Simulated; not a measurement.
In doubt: one-shot GW on d or f shells is unsure, so the values of those runs are not to be relied on.

CuCl (honeycomb monolayer), computed twice by G0W0.

The cell holds 2 atoms: 1 Cu and 1 Cl. Its edges and angles: a = 3.880 Å, b = 3.880 Å, c = 23.200 Å, α = 90.0°, β = 90.0°, γ = 120.0°. Vacuum lies along c.

```xyz
2
Lattice="3.8799 0.0000 0.0000 -1.9399 3.3601 0.0000 0.0000 0.0000 23.2000" Properties=species:S:1:pos:R:3
Cu    0.0000    2.2400   11.6018
Cl    1.9399    1.1200   11.5982
```

The structure was relaxed with PBE. The runs that relaxed it are not among those shown. PAW set soft_2, made with PBE.

The first (start PBE, 3×3×1 mesh, 186 empty bands, screening to 42 eV; 8 threads of Arm Neoverse V1, shared host) gave, on its mesh: starting gap 1.14 eV, G0W0 gap 2.73 eV, mean of 1 + 4πα/V (set by the cell height) 2.26, 6.3 s.

The second changes mesh from 3×3×1 to 6×6×1 and frequency model from contour deformation to plasmon pole. What does it give?

It gave: starting gap 1.16 eV, G0W0 gap 4.21 eV, mean of 1 + 4πα/V (set by the cell height) 1.58, 16 s. The G0W0 gap moves by +1.48 eV, +0.02 eV from the start and +1.46 eV from the correction. Σc changes by −1.14 eV at the valence top and +0.73 eV at the conduction bottom, and Σx − Vxc between them by −0.41 eV.

Limits: not at the basis limit; coarse mesh for a sheet; d shell near the gap, gap tends to lie low.

[Paths, hosts, dates, memory and timing lines, banners, echoed tables and standing remarks are left out of the program output.]

[Logs are printed without paths, hosts, clocks, repeated set-up lines and the standing remarks that a program may print on its own settings, such as how far it seeks lower states.]

[Runs of the session that timed out or met a known fault of the program may be left out.]

[Cells called generated may have been cut or substituted from an entry of the Crystallography Open Database or the Materials Project.]

[Hosts, paths, dates, database ids (printed as entryN), source tags and the programs' standing remarks are cut or masked in the printed files.]
